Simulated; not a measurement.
## Pd(100) / 4 layers Ir(100) / Pd(100): conductance against the smearing width

Aim: how far does the smearing width move the conductance of Pd(100) / 4 layers Ir(100) / Pd(100), and what does each rung cost?

Method: plane-wave DFT, PBE, PAW files; ballistic transport by layer matching (Landauer), zero bias.

### Step 1. The starting structure

The cell holds 12 atoms: 8 Pd and 4 Ir. Cell: a = 2.751 Å, b = 2.751 Å, c = 23.040 Å, α = 90.0°, β = 90.0°, γ = 90.0°. It derives from Pd and Ir. Regions: lead, 8 atoms (8 Pd); films, 4 atoms (4 Ir). The structure is stacked along c, and the current runs across the ab planes.

### Step 2. Rung 1

This rung of a ladder sets the smearing width to 0.4 eV, coarser than advised. Energies from -0.27 to 0.27 eV in steps of 0.036 eV cover the slope of the Fermi function at 300 K, so the program can form a conductance.

input.yaml reads:

```yaml
crystal:
  lattice:
    - [2.7505039575, 0.0, 0.0]
    - [0.0, 2.7505039575, 0.0]
    - [0.0, 0.0, 23.0403012634]
  atoms:
    - { symbol: Pd, position: [0.0, 0.0, 0.0422064794] }
    - { symbol: Pd, position: [0.5, 0.5, 0.1266194381] }
    - { symbol: Pd, position: [0.0, 0.0, 0.2110323969] }
    - { symbol: Pd, position: [0.5, 0.5, 0.2954453556] }
    - { symbol: Ir, position: [0.0, 0.0, 0.3782388762] }
    - { symbol: Ir, position: [0.5, 0.5, 0.4594129587] }
    - { symbol: Ir, position: [0.0, 0.0, 0.5405870413] }
    - { symbol: Ir, position: [0.5, 0.5, 0.6217611238] }
    - { symbol: Pd, position: [0.0, 0.0, 0.7045546444] }
    - { symbol: Pd, position: [0.5, 0.5, 0.7889676031] }
    - { symbol: Pd, position: [0.0, 0.0, 0.8733805619] }
    - { symbol: Pd, position: [0.5, 0.5, 0.9577935206] }
kpoints:
  mp_grid: { grid: [11, 11, 2] }
hamiltonian:
  xc: pbe
scf:
  occupations: { method: fermi_dirac, width: 0.4 }
output:
  transmission:
    leads: [[0, 1]]
    kmesh: [18, 18]
    e_range: [-0.27, 0.27]
    de: 0.036
```

Run with:

```bash
$ dft run input.yaml --threads 4 --pin off --max-ram 8192MiB --backend cpu --events-out ev --progress --plain --runs-dir out
```

Numbers of over 12 decimals in the logs are rounded to 6 here.

The program printed:

```text
band count auto-derived: 138 (N_el = 212.0; filled up to band 106; 128 by the electrons, moments and atoms)
Engine: dft, aarch64-unknown-linux-gnu
Pseudopotentials: kind: paw
Pseudopotential: Pd, paw, valence charge 18, recommended cutoff 420 eV (normal), Pd.paw
Pseudopotential: Ir, paw, valence charge 17, recommended cutoff 420 eV (normal), Ir.paw
Functional definition: PBE
  parameter kappa = 0.804
  parameter beta = 0.066725
  exchange = pbe_x(kappa = kappa, mu = beta*pi^2/3)
  correlation = pbe_c(beta = beta)
Crystal: 12 atoms, lattice volume = 174.306 Å³
Basis set: ecut = 420 eV, 3457 PW (Γ)
Bands: 138, of which v1, the nominal top of the filled ones, is band 106 counted from 1 (105 counted from 0)
Symmetry: 16 space group operations
Space group: P4/nmm (ITA 129), of the structure as read, at distance tolerance 5.6e-5 Å
k-points: 42 of 242
Non-local potential: Pd, projectors of the file, l = 0: 2, l = 1: 2, l = 2: 2, l = 3: 1
Non-local potential: Ir, projectors of the file, l = 0: 3, l = 1: 2, l = 2: 2, l = 3: 1
PAW form: soft (Blöchl's): semilocal exchange-correlation on the pseudo side does not see the compensation charge
PAW one-centre angular grid: Pd, 590 points (default); XC on 64 Gauss nodes
PAW one-centre angular grid: Ir, 590 points (default); XC on 64 Gauss nodes
Initial density: superposition of atomic densities (neutral atoms: chi_scale 0, normalization atom), corrected by the library's trained network
Initial wavefunctions: pseudopotential atomic-orbital guess
Functional: x = pbe(κ = 0.804, μ = 0.219515), c = pbe(β = 0.066725)
SCF iter   1: F=—  HF=-103527.414547 eV  |F-HF|=—  |Δ(HF+E_count)|=         —  Δρ=6.96e-3  dr2=4.33e-1  ethr=1.77e-3  ⟨swp⟩=5.5  Hψ=20383  notcnv=0  defer=30
preconditioner: auto → Kerker (q_TF=auto, 2.819 Å⁻¹)  [metal: Δε(μ)=0.018 eV  Ē_g=11.054 eV  σ=0.400 eV  W_gap=0.01  n_scr=72 (ndim 8)  ℏωp=30.3 eV  f_vac=0.000  D(μ)=12.67/eV (n_scr^D=162)]
SCF iter   2: F=—  HF=-103527.415377 eV  |F-HF|=—  |Δ(HF+E_count)|=   8.31e-4  Δρ=3.72e-3  dr2=1.80e-1  ethr=2.04e-4  ⟨swp⟩=1.0  Hψ=6678  notcnv=0  defer=30
SCF iter   3: F=—  HF=-103527.413343 eV  |F-HF|=—  |Δ(HF+E_count)|=   2.03e-3  Δρ=6.01e-4  dr2=1.43e-2  ethr=8.49e-5  ⟨swp⟩=1.0  Hψ=5617  notcnv=0  defer=30
SCF iter   4: F=—  HF=-103527.412923 eV  |F-HF|=—  |Δ(HF+E_count)|=   4.20e-4  Δρ=2.75e-4  dr2=5.40e-4  ethr=6.74e-6  ⟨swp⟩=1.0  Hψ=5617  notcnv=0  defer=30
SCF iter   5: F=—  HF=-103527.412908 eV  |F-HF|=—  |Δ(HF+E_count)|=   1.52e-5  Δρ=6.62e-5  dr2=4.57e-5  ethr=2.55e-7  ⟨swp⟩=1.0  Hψ=5617  notcnv=0  defer=30
SCF iter   6: F=—  HF=-103527.412900 eV  |F-HF|=—  |Δ(HF+E_count)|=   8.16e-6  Δρ=1.56e-5  dr2=3.50e-6  ethr=2.16e-8  ⟨swp⟩=1.0  Hψ=5632  notcnv=0  defer=30
SCF iter   7: F=—  HF=-103527.412900 eV  |F-HF|=—  |Δ(HF+E_count)|=   1.71e-8  Δρ=4.30e-6  dr2=6.09e-7  ethr=1.65e-9  ⟨swp⟩=1.0  Hψ=5617  notcnv=0  defer=30
SCF iter   8: F=-103527.412900 eV  HF=-103527.412900 eV  |F-HF|=4.56e-8  |Δ(HF+E_count)|=   7.63e-9  Δρ=1.96e-6  dr2=4.67e-8  ethr=4.72e-11  ⟨swp⟩=7.7  Hψ=18439  notcnv=0
SCF 1 converged in 8 iterations: F = -103527.412900 eV  dr2 = 4.67e-8
  greatest PAW one-centre occupation: 1.000 electrons in one spin orbital (limit 2), on the Ir atom at site 6 (counted from 0), in its partial waves of l = 0
transmission: 218 of 2145 steps passed
transmission: 429 of 2145 steps passed
[...]
transmission: 2145 of 2145 steps passed
SCF converged after 8 iterations
Free energy (F): -103527.412900 eV
Harris-Foulkes:  -103527.412900 eV  (|F-HF|=4.56e-8)
Internal energy: -103520.830268 eV  (E = F + TS)
E sigma→0 (E₀):  -103524.121584 eV
Entropy (-TS):   -6.582632 eV (-548.553 meV/atom)
Fermi energy:    21.985840 eV
--- Per-component energies (eV) ---
  E_band       = -1407.025743
  E_kinetic    = 6606.870951
  E_local      = -18257.416325  (includes V_loc(G=0)·N_el)
  E_nonlocal   = 2028.376629
  E_hartree    = 7337.057653
  E_xc         = -2423.962006
  E_vxc        = -2897.144355  (∫ρ·V_xc dr)
  E_paw        = -66895.054787  (= ΣΔE_a)
  E_vpaw       = -3561.834153  (= ΣTr[D̂ρ^β])
  E_aug_tail   = 0.002111  (compensation charges beyond the density's cutoff)
  E_ewald      = -31916.704495
  E_smearing   = -6.582632  (= −TS)
  E_closure    = 0.000000  (closes the sum)
  Σ components = -103527.412900   (vs F -103527.412900, Δ=0.00e0)
--- Band table (eV; the first three rows and the last of 42) ---
  k-point 0: bands = [... 102 lower, 21.1009, 21.1780, 21.1780, 21.2030, 21.4383, 21.5498, 21.6261, 21.8240, ... 28 higher]
  k-point 1: bands = [... 102 lower, 21.2327, 21.4083, 21.4083, 21.4087, 21.5834, 21.6081, 21.6473, 21.6473, ... 28 higher]
  k-point 2: bands = [... 102 lower, 21.0614, 21.1130, 21.1286, 21.3119, 21.3468, 21.3766, 21.5755, 21.6703, ... 28 higher]
  k-point 41: bands = [... 102 lower, 22.5178, 22.5334, 22.8819, 23.1118, 23.2896, 23.4300, 24.1195, 25.0780, ... 28 higher]
--- Transmission ---
  basis      : 69 plane waves across, 39 finite elements along
  points     : 55, standing for a mesh of 18 x 18
  filling    : by the input's occupations and mesh, since the crystals that have channels conduct as metals do. If one of these is a semiconductor, that mesh has misplaced its level
  energies   : 16 from -0.270000 to 0.270000 eV about the Fermi level, 0.036000 eV apart; the leads are filled to 0.000000 eV, and channels, transmission and decay are at 0.018000 eV
  crystal 0  : Pd1, at the sites [0, 1], period 1.9449 Å, over 15.56 Å; its Hamiltonian steps by up to 1.5 meV
    offset         : up to 0.0000 Å between an atom of the period and one for which it stands
    filled         : the energies don't show the level at which it is neutral, so that its conductances can be far off (widen output.transmission.e_range or lay more layers, and without a second SCF fill by fermi_dirac at their temperature on more k-points)
    channels       : 6.450617e-1 a spin
    conductance    : 7.4941e14 S/m² at 300 K; may be off by some 0.0 % by where its bands' edges are placed, 12.8 % from the k-mesh
    slowest decay  : 0.0232 /Å at (0.5000, 0.5000)
  junction   : crystal 0 to crystal 0, 0.70 to 21.79 Å
    transmission   : 3.525432e-1 a spin
    conductance    : 3.7901e14 S/m² at 300 K (4.7201e14 on every other point, 3.8007e14 on every other energy)
    error estimate : 0.3 % from the energy spacing and 0.0 % from band edges of the leads and from resonances (wavevectors taken as independent; lower de), 24.9 % from the k-mesh, 1.0 % from the steps of its leads' Hamiltonians or their offsets (lay more layers)
    resistance     : 1.3042e-3 Ω µm² beyond half of each lead's own
```

The job ended after 37 s (4 threads of Arm Neoverse V2, shared host; peak memory 1.1 GiB).

The run finished; it serves as a test, and its numbers are not taken as the result.

### Step 3. Rung 2

This rung of a ladder sets the smearing width to 0.2 eV, coarser than advised.

input.yaml: that of step 2 with these lines changed.

```diff
@@ -23,3 +23,3 @@
 scf:
-  occupations: { method: fermi_dirac, width: 0.4 }
+  occupations: { method: fermi_dirac, width: 0.2 }
 output:
```

The program printed:

```text
[...]
Crystal: 12 atoms, lattice volume = 174.306 Å³
Basis set: ecut = 420 eV, 3457 PW (Γ)
Bands: 131, of which v1, the nominal top of the filled ones, is band 106 counted from 1 (105 counted from 0)
Symmetry: 16 space group operations
[...]
k-points: 42 of 242
[...]
SCF iter   1: F=—  HF=-103524.807892 eV  |F-HF|=—  |Δ(HF+E_count)|=         —  Δρ=1.48e-2  dr2=1.02e1  ethr=1.77e-3  ⟨swp⟩=5.1  Hψ=18882  notcnv=0  defer=140
[...]
SCF iter   9: F=-103524.741261 eV  HF=-103524.741261 eV  |F-HF|=1.30e-8  |Δ(HF+E_count)|=   1.99e-9  Δρ=1.32e-6  dr2=1.44e-8  ethr=4.72e-11  ⟨swp⟩=2.0  Hψ=7243  notcnv=0
SCF 1 converged in 9 iterations: F = -103524.741261 eV  dr2 = 1.44e-8
[...]
transmission: 218 of 2145 steps passed
transmission: 429 of 2145 steps passed
[...]
transmission: 2145 of 2145 steps passed
SCF converged after 9 iterations
Free energy (F): -103524.741261 eV
[...]
Internal energy: -103522.725022 eV  (E = F + TS)
E sigma→0 (E₀):  -103523.733141 eV
Entropy (-TS):   -2.016239 eV (-168.020 meV/atom)
Fermi energy:    21.874674 eV
[...]
--- Band table (eV; the first three rows and the last of 42) ---
  k-point 0: bands = [... 102 lower, 21.0723, 21.2086, 21.2086, 21.2592, 21.4867, 21.5217, 21.6799, 21.9008, ... 21 higher]
  k-point 1: bands = [... 102 lower, 21.3050, 21.4198, 21.4689, 21.4689, 21.5691, 21.6463, 21.6463, 21.6715, ... 21 higher]
  k-point 2: bands = [... 102 lower, 21.0820, 21.1581, 21.1595, 21.3047, 21.4229, 21.4454, 21.5524, 21.7229, ... 21 higher]
  k-point 41: bands = [... 102 lower, 22.4154, 22.4714, 22.7613, 22.9446, 23.1581, 23.3035, 24.0707, 25.1186, ... 21 higher]
--- Transmission ---
  basis      : 69 plane waves across, 39 finite elements along
  points     : 55, standing for a mesh of 18 x 18
[...]
filled         : 99.0 meV over the level at which it is neutral
    channels       : 1.175926e0 a spin
[...]
slowest decay  : 0.0584 /Å at (0.4444, 0.0000)
  junction   : crystal 0 to crystal 0, 0.70 to 21.79 Å
    transmission   : 5.628011e-1 a spin
[...]
resistance     : 9.0047e-4 Ω µm² beyond half of each lead's own
```

The job ended after 41 s (4 threads; peak memory 1.1 GiB; 2.5 min of CPU time).

The run finished; it serves as a test, and its numbers are not taken as the result.

### Step 4. Rung 3

This rung of a ladder sets the smearing width to 0.1 eV.

input.yaml: that of step 3 with these lines changed.

```diff
@@ -23,3 +23,3 @@
 scf:
-  occupations: { method: fermi_dirac, width: 0.2 }
+  occupations: { method: fermi_dirac, width: 0.1 }
 output:
```

The program printed:

```text
[...]
Crystal: 12 atoms, lattice volume = 174.306 Å³
Basis set: ecut = 420 eV, 3457 PW (Γ)
Bands: 128, of which v1, the nominal top of the filled ones, is band 106 counted from 1 (105 counted from 0)
Symmetry: 16 space group operations
[...]
k-points: 42 of 242
[...]
SCF iter   1: F=—  HF=-103524.065948 eV  |F-HF|=—  |Δ(HF+E_count)|=         —  Δρ=2.17e-2  dr2=2.44e1  ethr=1.77e-3  ⟨swp⟩=5.2  Hψ=18444  notcnv=0  defer=204
[...]
SCF iter   9: F=-103523.925531 eV  HF=-103523.925531 eV  |F-HF|=1.77e-8  |Δ(HF+E_count)|=   8.53e-9  Δρ=1.69e-6  dr2=2.05e-8  ethr=4.72e-11  ⟨swp⟩=7.5  Hψ=14277  notcnv=0
SCF 1 converged in 9 iterations: F = -103523.925531 eV  dr2 = 2.05e-8
[...]
transmission: 218 of 2145 steps passed
transmission: 429 of 2145 steps passed
[...]
transmission: 2145 of 2145 steps passed
SCF converged after 9 iterations
Free energy (F): -103523.925531 eV
[...]
Internal energy: -103523.322778 eV  (E = F + TS)
E sigma→0 (E₀):  -103523.624155 eV
Entropy (-TS):   -0.602753 eV (-50.229 meV/atom)
Fermi energy:    21.839199 eV
[...]
--- Band table (eV; the first three rows and the last of 42) ---
  k-point 0: bands = [... 102 lower, 21.0984, 21.2180, 21.2180, 21.2676, 21.4612, 21.5544, 21.7138, 21.9109, ... 18 higher]
  k-point 1: bands = [... 102 lower, 21.3309, 21.3952, 21.4945, 21.4945, 21.5855, 21.6388, 21.6388, 21.7071, ... 18 higher]
  k-point 2: bands = [... 102 lower, 21.0930, 21.1638, 21.1799, 21.3036, 21.4519, 21.4728, 21.5501, 21.7454, ... 18 higher]
  k-point 41: bands = [... 102 lower, 22.3682, 22.4543, 22.7123, 22.8769, 23.1054, 23.2519, 24.0504, 25.1347, ... 18 higher]
--- Transmission ---
  basis      : 69 plane waves across, 39 finite elements along
  points     : 55, standing for a mesh of 18 x 18
[...]
filled         : 32.5 meV over the level at which it is neutral
    channels       : 1.447531e0 a spin
[...]
slowest decay  : 0.0502 /Å at (0.5000, 0.0000)
  junction   : crystal 0 to crystal 0, 0.70 to 21.79 Å
    transmission   : 6.983708e-1 a spin
[...]
resistance     : 7.0525e-4 Ω µm² beyond half of each lead's own
```

Run time: 42 s. Hardware: 4 threads; peak memory 1.1 GiB.

This step gave:

```
free energy                                                                : -103523.9255 eV
energy at zero smearing                                                    : -103523.6242 eV
Fermi energy                                                               : 21.84 eV
cell area                                                                  : 7.565 Å²
step of the lead's potential                                               : 12.8 meV
ballistic conductance of the lead                                          : 1.59e15 S/m²
estimated errors of the lead's conductance                                 : 0, 11.2, 10.7 % (band edges, k-mesh, distance from neutral)
lead conductance per cell                                                  : 1.552 G₀
conductance of the junction                                                : 7.50e14 S/m²
junction conductance per cell                                              : 0.7323 G₀
estimated errors of the junction's conductance                             : 0.6, 0.4, 14.9, 15.3, 8.8 % (energy step, band edges, k-mesh, leads' steps, distance from neutral)
area resistance that the stack adds (contact term taken off, spin by spin) : 0.7053 fΩ m²
```

Per spin. Transmission, zone mean against energy, zero at the Fermi level:

| energy (eV) | transmission, zone mean |
| --- | --- |
| -0.270 | 1.18 |
| -0.234 | 1.21 |
| -0.198 | 1.16 |
| -0.162 | 1.09 |
| -0.126 | 1.05 |
| -0.090 | 0.981 |
| -0.054 | 0.842 |
| -0.018 | 0.738 |
| 0.018 | 0.698 |
| 0.054 | 0.646 |
| 0.090 | 0.656 |
| 0.126 | 0.593 |
| 0.162 | 0.565 |
| 0.198 | 0.577 |
| 0.234 | 0.421 |
| 0.270 | 0.418 |

The lead's potential steps by 13 meV from period to period, small in itself. The program estimates the junction's conductance to 15 % from the k-mesh, 8.8 % from the leads' distance from neutral and 15 % from their steps.

[end of part 1 of 2]

[Logs are printed without paths, hosts, clocks, repeated set-up lines and the standing remarks that a program may print on its own settings, such as how far it seeks lower states.]

[Hosts, paths, dates, database ids (printed as entryN), source tags and the programs' standing remarks are cut or masked in the printed files.]
